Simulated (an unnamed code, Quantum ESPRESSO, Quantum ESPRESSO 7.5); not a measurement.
# Band offsets of the CuI/InP(110) superlattice, 5 + 5 layers, a = 5.9 Å

How do the band edges meet in the CuI/InP(110) superlattice, 5 + 5 layers, a = 5.9 Å?

Calculated with Quantum ESPRESSO 7.5; plane-wave DFT, LDA, GBRV ultrasoft pseudopotentials (cross-check by the unnamed code with PAW datasets).

Report form: the programs' logs are mostly left out.

### 1. Starting point

The cell holds 20 atoms: 5 Cu, 5 I, 5 In and 5 P. Its edges and angles: a = 5.900 Å, b = 4.172 Å, c = 20.860 Å, α = 90.0°, β = 90.0°, γ = 90.0°. Regions: CuI, 10 atoms (5 Cu and 5 I); InP, 10 atoms (5 In and 5 P). The structure's axis is c.

### 2. The superlattice in the unnamed code, atoms held

The atoms stay on the ideal cubic sites, so that each half of the superlattice is the very crystal whose bulk edges are computed below.

File input.yaml:

```yaml
crystal:
  lattice:
    - [5.9, 0.0, 0.0]
    - [0.0, 4.171930009, 0.0]
    - [0.0, 0.0, 20.859650045]
  atoms:
    - { symbol: Cu, position: [0.0, 0.0, 0.0] }
    - { symbol: I, position: [0.25, 0.5, 0.0] }
    - { symbol: Cu, position: [0.5, 0.5, 0.1] }
    - { symbol: I, position: [0.75, 0.0, 0.1] }
    - { symbol: Cu, position: [0.0, 0.0, 0.2] }
    - { symbol: I, position: [0.25, 0.5, 0.2] }
    - { symbol: Cu, position: [0.5, 0.5, 0.3] }
    - { symbol: I, position: [0.75, 0.0, 0.3] }
    - { symbol: Cu, position: [0.0, 0.0, 0.4] }
    - { symbol: I, position: [0.25, 0.5, 0.4] }
    - { symbol: In, position: [0.5, 0.5, 0.5] }
    - { symbol: P, position: [0.75, 0.0, 0.5] }
    - { symbol: In, position: [0.0, 0.0, 0.6] }
    - { symbol: P, position: [0.25, 0.5, 0.6] }
    - { symbol: In, position: [0.5, 0.5, 0.7] }
    - { symbol: P, position: [0.75, 0.0, 0.7] }
    - { symbol: In, position: [0.0, 0.0, 0.8] }
    - { symbol: P, position: [0.25, 0.5, 0.8] }
    - { symbol: In, position: [0.5, 0.5, 0.9] }
    - { symbol: P, position: [0.75, 0.0, 0.9] }
kpoints:
  mp_grid: { grid: [6, 8, 1] }
hamiltonian:
  xc: lda
scf:
  occupations: { method: fermi_dirac, width: 0.02 }
  convergence: { dr2_threshold: 1.0e-08 }
output:
  eigenvalues: true
  write_potential: true
  write_density: true
  volumetric_format: npy
checkpoint:
  write: relax.run
  compress: false
  write_wavefunctions: false
```

Started as:

```
$ dft run input.yaml --threads 4 --pin off --max-ram 16384MiB --backend cpu --events-out ev --progress --plain --runs-dir out
```

Elapsed: 67 s, on 4 threads of Arm Neoverse V2, shared host; peak memory 2.5 GiB.

Read from the output:

| Item | Value |
| --- | --- |
| free energy | -100474.9085 eV |
| Fermi energy | 8.198 eV |
| gap by band count | 0.5558 eV |
| symmetry operations | 4 |

### 3. SCF with pw.x of bulk CuI

Each bulk is run alone at the common lattice constant, to place its band edges against its own mean potential.

Level of this step: plane-wave DFT, LDA, GBRV ultrasoft pseudopotentials (Quantum ESPRESSO 7.5).

System of this step: CuI, zinc blende at a = 5.9 Å. Symmetry: F-43m, No. 216, cubic system. Conventional cell: a = 5.900 Å, b = 5.900 Å, c = 5.900 Å, α = 90.00°, β = 90.00°, γ = 90.00°. Nearest to Cu lie 4 I at 2.55 Å. Nearest to I lie 4 Cu at 2.55 Å. Farther neighbours and most contacts between anions are not listed.

File a.in:

```
&control
  prefix = 'a'
  outdir = './out'
  pseudo_dir = './pseudo'
  calculation = 'scf'
  tprnfor = .true.
/
&system
  ibrav = 0
  nat = 4
  ntyp = 2
  ecutwfc = 40
  ecutrho = 200
  occupations = 'smearing'
  smearing = 'fd'
  degauss = 0.002
/
&electrons
  conv_thr = 1e-07
  mixing_beta = 0.5
  electron_maxstep = 120
/
ATOMIC_SPECIES
  Cu  63.5460  cu_lda_v1.2.uspp.F.UPF
  I   126.9045  i_lda_v1.uspp.F.UPF
CELL_PARAMETERS angstrom
  5.90000000000000 0.00000000000000 0.00000000000000
  0.00000000000000 4.17193000900063 0.00000000000000
  0.00000000000000 0.00000000000000 4.17193000900063
ATOMIC_POSITIONS crystal
  Cu  0.000000000000 0.000000000000 0.000000000000
  I   0.250000000000 0.500000000000 0.000000000000
  Cu  0.500000000000 0.500000000000 0.500000000000
  I   0.750000000000 0.000000000000 0.500000000000
K_POINTS automatic
  6 8 8 0 0 0
```

Started as:

```
$ OMP_NUM_THREADS=1 mpirun -n 4 pw.x -nk 4 -in a.in > a.out
```

This step gave:

| Quantity | Value |
| --- | --- |
| free energy | -12741.9356 eV |
| Fermi energy | 7.891 eV |

The run needed 19 iterations to bring the estimated error under 1e-07 Ry.

### 4. Bands along a path of bulk CuI

A bands run reads the converged density and follows the path given under K_POINTS.

a.bands.in is the input of step 3 with these lines changed:

```diff
@@ -1,7 +1,6 @@
 &control
-  prefix = 'a'
+  prefix = 'a.bands'
   outdir = './out'
   pseudo_dir = './pseudo'
-  calculation = 'scf'
-  tprnfor = .true.
+  calculation = 'bands'
 /
@@ -16,2 +15,3 @@
   degauss = 0.002
+  nbnd = 34
 /
@@ -34,3 +34,9 @@
   I   0.750000000000 0.000000000000 0.500000000000
-K_POINTS automatic
-  6 8 8 0 0 0
+K_POINTS crystal_b
+6
+  0.0000000000 0.0000000000 0.0000000000 20
+  1.0000000000 0.0000000000 0.0000000000 1
+  0.0000000000 0.0000000000 0.0000000000 20
+  0.5000000000 0.0000000000 0.5000000000 1
+  0.0000000000 0.0000000000 0.0000000000 20
+  0.0000000000 0.5000000000 0.5000000000 1
```

Started as:

```
$ cp -r out/a.save out/a.bands.save
$ cp out/a.xml out/a.bands.xml
$ OMP_NUM_THREADS=1 mpirun -n 4 pw.x -nk 4 -in a.bands.in > a.bands.out
```

Numbers from this step:

| Quantity | Value |
| --- | --- |
| valence top, on the run's zero | 7.254 eV |
| conduction bottom, on the run's zero | 8.404 eV |
| gap by band count | 1.150 eV |

Band numbers count within the set of bands kept for display; the cell holds two formula units, so the X point along 001 folds onto the zone centre. Electronic bands along the path, in eV, zero at the Fermi level, which the smearing puts inside the gap; v1 is the highest filled band, c1 the lowest empty one:

```csv
point,v4,v3,v2,v1,c1,c2,c3,c4
L,-1.50,-1.50,-1.50,-1.50,1.45,1.45,4.71,4.71
halfway,-2.21,-2.04,-1.09,-1.09,1.63,2.43,4.06,4.74
Γ,-2.49,-0.64,-0.64,-0.64,0.51,1.80,2.14,4.13
halfway,-2.21,-1.98,-1.73,-1.73,2.44,2.75,3.94,4.11
X,-2.49,-2.49,-2.49,-2.49,1.80,1.80,2.14,2.14
```

### 5. Potential by pp.x of bulk CuI

plot_num = 11 writes the bare and Hartree potential, whose mean serves as the common reference.

File a.pot.in:

```
&inputpp
  prefix = 'a'
  outdir = './out'
  filplot = 'a.pot.dat'
  plot_num = 11
/
```

Started as:

```
$ OMP_NUM_THREADS=1 mpirun -n 4 pp.x -in a.pot.in > a.pot.out
```

Electrostatic potential energy of an electron; zero at the Fermi level, which the smearing puts inside the gap. Potential energy, planar mean against z:

```csv
z (Å),"potential energy, planar mean (eV)"
0.00,-13.0
0.12,-12.5
0.23,-11.1
0.35,-9.02
0.46,-6.70
0.58,-4.45
0.70,-2.56
0.81,-1.18
0.93,-0.308
1.04,-0.00299
1.16,-0.308
1.27,-1.18
1.39,-2.56
1.51,-4.45
1.62,-6.70
1.74,-9.02
1.85,-11.1
1.97,-12.5
2.09,-13.0
2.20,-12.5
2.32,-11.1
2.43,-9.02
2.55,-6.70
2.67,-4.45
2.78,-2.56
2.90,-1.18
3.01,-0.308
3.13,-0.00299
3.24,-0.308
3.36,-1.18
3.48,-2.56
3.59,-4.45
3.71,-6.70
3.82,-9.02
3.94,-11.1
4.06,-12.5
```

### 6. Planar and running averages of bulk CuI

average.x takes the planar mean and smooths it over a window of one repeat.

File a.avg.in:

```
1
a.pot.dat
1.0
40
3
7.8838051281
```

Started as:

```
$ OMP_NUM_THREADS=1 average.x < a.avg.in > a.avg.out
```

Read from the output:

```
average.x's running mean over the crystal, on the run's own zero                  : 1.869 eV
mean potential by an exact Fourier window over the crystal, on the run's own zero : 1.869 eV
```

Electrostatic potential energy of an electron; zero at the Fermi level, which the smearing puts inside the gap; window 4.1719 Å. Table of potential energy, running mean by z:

| z (Å) | potential energy, running mean (eV) |
| --- | --- |
| 0.00 | -5.85 |
| 0.10 | -5.86 |
| 0.31 | -5.93 |
| 0.42 | -5.98 |
| 0.52 | -6.04 |
| 0.73 | -6.12 |
| 0.83 | -6.15 |
| 0.94 | -6.17 |
| 1.15 | -6.17 |
| 1.25 | -6.15 |
| 1.36 | -6.12 |
| 1.56 | -6.04 |
| 1.67 | -5.98 |
| 1.77 | -5.93 |
| 1.98 | -5.86 |
| 2.09 | -5.85 |
| 2.29 | -5.89 |
| 2.40 | -5.93 |
| 2.50 | -5.98 |
| 2.71 | -6.08 |
| 2.82 | -6.12 |
| 2.92 | -6.15 |
| 3.13 | -6.18 |
| 3.23 | -6.17 |
| 3.34 | -6.15 |
| 3.55 | -6.08 |
| 3.65 | -6.04 |
| 3.75 | -5.98 |
| 3.96 | -5.89 |
| 4.07 | -5.86 |

In a crystal the running mean should be flat; that of average.x keeps a ripple of 0.33 eV. The line-up therefore uses an exact Fourier window on the same potential.

### 7. Ground state of bulk InP

System of this step: InP, zinc blende at a = 5.9 Å. The structure is cubic, space group F-43m (No. 216). The conventional cell has a = 5.900 Å, b = 5.900 Å, c = 5.900 Å, α = 90.00°, β = 90.00°, γ = 90.00°. Nearest to In lie 4 P at 2.55 Å. Nearest to P lie 4 In at 2.55 Å. Farther neighbours are not listed.

File b.in:

```
&control
  prefix = 'b'
  outdir = './out'
  pseudo_dir = './pseudo'
  calculation = 'scf'
  tprnfor = .true.
/
&system
  ibrav = 0
  nat = 4
  ntyp = 2
  ecutwfc = 40
  ecutrho = 200
  occupations = 'smearing'
  smearing = 'fd'
  degauss = 0.002
/
&electrons
  conv_thr = 1e-07
  mixing_beta = 0.5
  electron_maxstep = 120
/
ATOMIC_SPECIES
  In  114.8180  in_lda_v1.4.uspp.F.UPF
  P   30.9738  p_lda_v1.5.uspp.F.UPF
CELL_PARAMETERS angstrom
  5.90000000000000 0.00000000000000 0.00000000000000
  0.00000000000000 4.17193000900063 0.00000000000000
  0.00000000000000 0.00000000000000 4.17193000900063
ATOMIC_POSITIONS crystal
  In  0.000000000000 0.000000000000 0.000000000000
  P   0.250000000000 0.500000000000 0.000000000000
  In  0.500000000000 0.500000000000 0.500000000000
  P   0.750000000000 0.000000000000 0.500000000000
K_POINTS automatic
  6 8 8 0 0 0
```

Started as:

```
$ OMP_NUM_THREADS=1 mpirun -n 4 pw.x -nk 4 -in b.in > b.out
```

Read from the output:

```
free energy  : -4046.4020 eV
Fermi energy : 6.676 eV
```

### 8. Bands along a path of bulk InP

b.bands.in is the input of step 7 with these lines changed:

```diff
@@ -1,7 +1,6 @@
 &control
-  prefix = 'b'
+  prefix = 'b.bands'
   outdir = './out'
   pseudo_dir = './pseudo'
-  calculation = 'scf'
-  tprnfor = .true.
+  calculation = 'bands'
 /
@@ -16,2 +15,3 @@
   degauss = 0.002
+  nbnd = 26
 /
@@ -34,3 +34,9 @@
   P   0.750000000000 0.000000000000 0.500000000000
-K_POINTS automatic
-  6 8 8 0 0 0
+K_POINTS crystal_b
+6
+  0.0000000000 0.0000000000 0.0000000000 20
+  1.0000000000 0.0000000000 0.0000000000 1
+  0.0000000000 0.0000000000 0.0000000000 20
+  0.5000000000 0.0000000000 0.5000000000 1
+  0.0000000000 0.0000000000 0.0000000000 20
+  0.0000000000 0.5000000000 0.5000000000 1
```

Started as:

```
$ cp -r out/b.save out/b.bands.save
$ cp out/b.xml out/b.bands.xml
$ OMP_NUM_THREADS=1 mpirun -n 4 pw.x -nk 4 -in b.bands.in > b.bands.out
```

This step gave:

| Quantity | Value |
| --- | --- |
| valence top, on the run's zero | 6.484 eV |
| conduction bottom, on the run's zero | 6.834 eV |
| gap by band count | 0.3506 eV |

Band numbers count within the set of bands kept for display; the cell holds two formula units, so the X point along 001 folds onto the zone centre. Electronic bands along the path, in eV, zero at the Fermi level, which the smearing puts inside the gap; v1 is the highest filled band, c1 the lowest empty one:

```
  point     v4     v3     v2     v1    c1    c2    c3    c4
      L  -1.16  -1.16  -1.16  -1.16  1.05  1.05  4.50  4.50
halfway  -2.90  -1.92  -0.75  -0.75  1.34  2.20  4.00  4.45
      Γ  -2.50  -0.19  -0.19  -0.19  0.16  1.44  1.92  3.75
halfway  -3.12  -3.09  -1.59  -1.59  2.14  2.72  3.97  3.98
      X  -2.50  -2.50  -2.50  -2.50  1.44  1.44  1.92  1.92
```

### 9. Potential by pp.x of bulk InP

File b.pot.in:

```
&inputpp
  prefix = 'b'
  outdir = './out'
  filplot = 'b.pot.dat'
  plot_num = 11
/
```

Started as:

```
$ OMP_NUM_THREADS=1 mpirun -n 4 pp.x -in b.pot.in > b.pot.out
```

### 10. Macroscopic average of bulk InP

File b.avg.in:

```
1
b.pot.dat
1.0
40
3
7.8838051281
```

Started as:

```
$ OMP_NUM_THREADS=1 average.x < b.avg.in > b.avg.out
```

Numbers from this step:

* average.x's running mean over the crystal, on the run's own zero: 2.285 eV
* mean potential by an exact Fourier window over the crystal, on the run's own zero: 2.285 eV

In a crystal the running mean should be flat; that of average.x keeps a ripple of 0.26 eV. The line-up therefore uses an exact Fourier window on the same potential.

### 11. Self-consistent run of the superlattice

The superlattice gives the step of the mean potential between the two crystals; (110) layers are neutral, so no field builds up.

System of this step: CuI/InP(110) superlattice, 5 + 5 layers, a = 5.9 Å. The cell holds 20 atoms: 5 Cu, 5 I, 5 In and 5 P. Its edges and angles: a = 5.900 Å, b = 4.172 Å, c = 20.860 Å, α = 90.0°, β = 90.0°, γ = 90.0°. Regions: CuI, 10 atoms (5 Cu and 5 I); InP, 10 atoms (5 In and 5 P). The structure's axis is c.

File ab.in:

```
&control
  prefix = 'ab'
  outdir = './out'
  pseudo_dir = './pseudo'
  calculation = 'scf'
  tprnfor = .true.
/
&system
  ibrav = 0
  nat = 20
  ntyp = 4
  ecutwfc = 40
  ecutrho = 200
  occupations = 'smearing'
  smearing = 'fd'
  degauss = 0.002
/
&electrons
  conv_thr = 1e-07
  mixing_beta = 0.5
  electron_maxstep = 120
/
ATOMIC_SPECIES
  Cu  63.5460  cu_lda_v1.2.uspp.F.UPF
  I   126.9045  i_lda_v1.uspp.F.UPF
  In  114.8180  in_lda_v1.4.uspp.F.UPF
  P   30.9738  p_lda_v1.5.uspp.F.UPF
CELL_PARAMETERS angstrom
  5.90000000000000 0.00000000000000 0.00000000000000
  0.00000000000000 4.17193000900000 0.00000000000000
  0.00000000000000 0.00000000000000 20.85965004500000
ATOMIC_POSITIONS crystal
  Cu  0.000000000000 0.000000000000 0.000000000000
  I   0.250000000000 0.500000000000 0.000000000000
  Cu  0.500000000000 0.500000000000 0.100000000000
  I   0.750000000000 0.000000000000 0.100000000000
  Cu  0.000000000000 0.000000000000 0.200000000000
  I   0.250000000000 0.500000000000 0.200000000000
  Cu  0.500000000000 0.500000000000 0.300000000000
  I   0.750000000000 0.000000000000 0.300000000000
  Cu  0.000000000000 0.000000000000 0.400000000000
  I   0.250000000000 0.500000000000 0.400000000000
  In  0.500000000000 0.500000000000 0.500000000000
  P   0.750000000000 0.000000000000 0.500000000000
  In  0.000000000000 0.000000000000 0.600000000000
  P   0.250000000000 0.500000000000 0.600000000000
  In  0.500000000000 0.500000000000 0.700000000000
  P   0.750000000000 0.000000000000 0.700000000000
  In  0.000000000000 0.000000000000 0.800000000000
  P   0.250000000000 0.500000000000 0.800000000000
  In  0.500000000000 0.500000000000 0.900000000000
  P   0.750000000000 0.000000000000 0.900000000000
K_POINTS automatic
  6 8 1 0 0 0
```

Started as:

```
$ OMP_NUM_THREADS=1 mpirun -n 4 pw.x -nk 2 -in ab.in > ab.out
```

This step gave:

| Item | Value |
| --- | --- |
| free energy | -41969.0828 eV |
| Fermi energy | 7.308 eV |

Routines nest. By routine:

```csv
routine,calls
PWSCF,1
electrons,1
c_bands,36
cegterg,387
h_psi,3132
vloc_psi,3132
fftw,488776
calbec,3532
h_psi:calbec,3132
add_vuspsi,3132
s_psi,3132
sum_band,36
cdiaghg,3122
newd,37
```

The run needed 36 iterations to bring the estimated error under 1e-07 Ry; the largest force on any atom, held or free, is 3.30 eV/Å.

### 12. Potential by pp.x of the superlattice

File ab.pot.in:

```
&inputpp
  prefix = 'ab'
  outdir = './out'
  filplot = 'ab.pot.dat'
  plot_num = 11
/
```

Started as:

```
$ OMP_NUM_THREADS=1 mpirun -n 4 pp.x -in ab.pot.in > ab.pot.out
```

Electrostatic potential energy in the ca plane at fractional y = 0.000, with atoms of Cu and I and P and In within 0.2 Å of it. With pseudopotentials it is smooth inside the atoms' cores, unlike the true potential.

Ten even steps from '0' (-93 eV) to '9' (4 eV), each cell a mean:
```
98899961048998899830279999997422479999986323
86568986689865578876799987898655689877897555
51026899999730148999999742589888898523799888
30004899998610027999999500279999997200589999
40015899999610037999999620389999998411699999
64247999999853368999999865799999999756899999
98789999999987889999999999999999999999999999
99999999999999999999999999999999999999999999
99999999999999999999999999999999999999999999
99999999999999999999999999999999999999999999
99999999999999999999999999999999999999999999
99999999999999999999999999999999999999999999
99999999999999999999999999999999999999999999
99999998889999999987899999999766799999998666
99999973268999999842489999998533579999986434
99999940038999999710069999997411379999985212
```
Columns run along c (16.0 Å, from fractional 0.07 to 0.83 of the cell; values clipped at the 3rd and 97th percentile), rows up along a (5.9 Å). Atoms in or near the plane, at fractional coordinates: I at (0.10, 0.75), Cu at (0.20, 0.00), I at (0.30, 0.75), Cu at (0.40, 0.00), P at (0.50, 0.75), In at (0.60, 0.00), P at (0.70, 0.75), In at (0.80, 0.00).

### 13. Planar and running averages of the superlattice

File ab.avg.in:

```
1
ab.pot.dat
1.0
200
3
7.8838051281
```

Started as:

```
$ OMP_NUM_THREADS=1 average.x < ab.avg.in > ab.avg.out
```

Numbers from this step:

* average.x's running mean in the CuI layers, on the run's own zero: 1.308 eV
* slope of the running mean in the CuI layers: -4.86e-4 eV/Å
* mean potential by an exact Fourier window in the CuI layers, on the run's own zero: 1.308 eV
* average.x's running mean in the InP layers, on the run's own zero: 2.851 eV
* slope of the running mean in the InP layers: -1.15e-4 eV/Å
* mean potential by an exact Fourier window in the InP layers, on the run's own zero: 2.851 eV

Electrostatic potential energy of an electron; zero at the Fermi level; window 4.1719 Å. Potential energy, running mean against z:

```
z (Å)  potential energy, running mean (eV)
  0.0                                -5.47
  0.5                                -5.91
  1.0                                -6.12
  1.5                                -6.04
  2.0                                -5.83
  2.5                                -5.96
  3.0                                -6.15
  3.5                                -6.07
  4.0                                -5.84
  4.5                                -5.91
  5.0                                -6.13
  5.5                                -6.11
  6.0                                -5.89
  6.5                                -5.88
  7.0                                -6.09
  7.5                                -6.09
  8.0                                -5.78
  8.5                                -5.38
  9.0                                -5.36
  9.5                                -5.36
 10.0                                -5.07
 10.5                                -4.63
 11.0                                -4.56
 11.5                                -4.62
 12.0                                -4.47
 12.5                                -4.32
 13.0                                -4.44
 13.5                                -4.58
 14.0                                -4.50
 14.5                                -4.33
 15.0                                -4.42
 15.5                                -4.57
 16.0                                -4.52
 16.5                                -4.34
 17.0                                -4.39
 17.5                                -4.58
 18.0                                -4.60
 18.5                                -4.55
 19.0                                -4.88
 19.5                                -5.28
 20.0                                -5.38
 20.5                                -5.33
```

(Part 1 of 2 ends here.)

[Logs are printed without paths, hosts, clocks, repeated set-up lines and the standing remarks that a program may print on its own settings, such as how far it seeks lower states.]

[Hosts, paths, dates, database ids (printed as entryN), source tags and the programs' standing remarks are cut or masked in the printed files.]

[Maps of the electrostatic potential energy from the unnamed code leave out the sawtooth potential of an applied field or a dipole correction, so their vacuum need not be flat; planar profiles and work functions include it.]
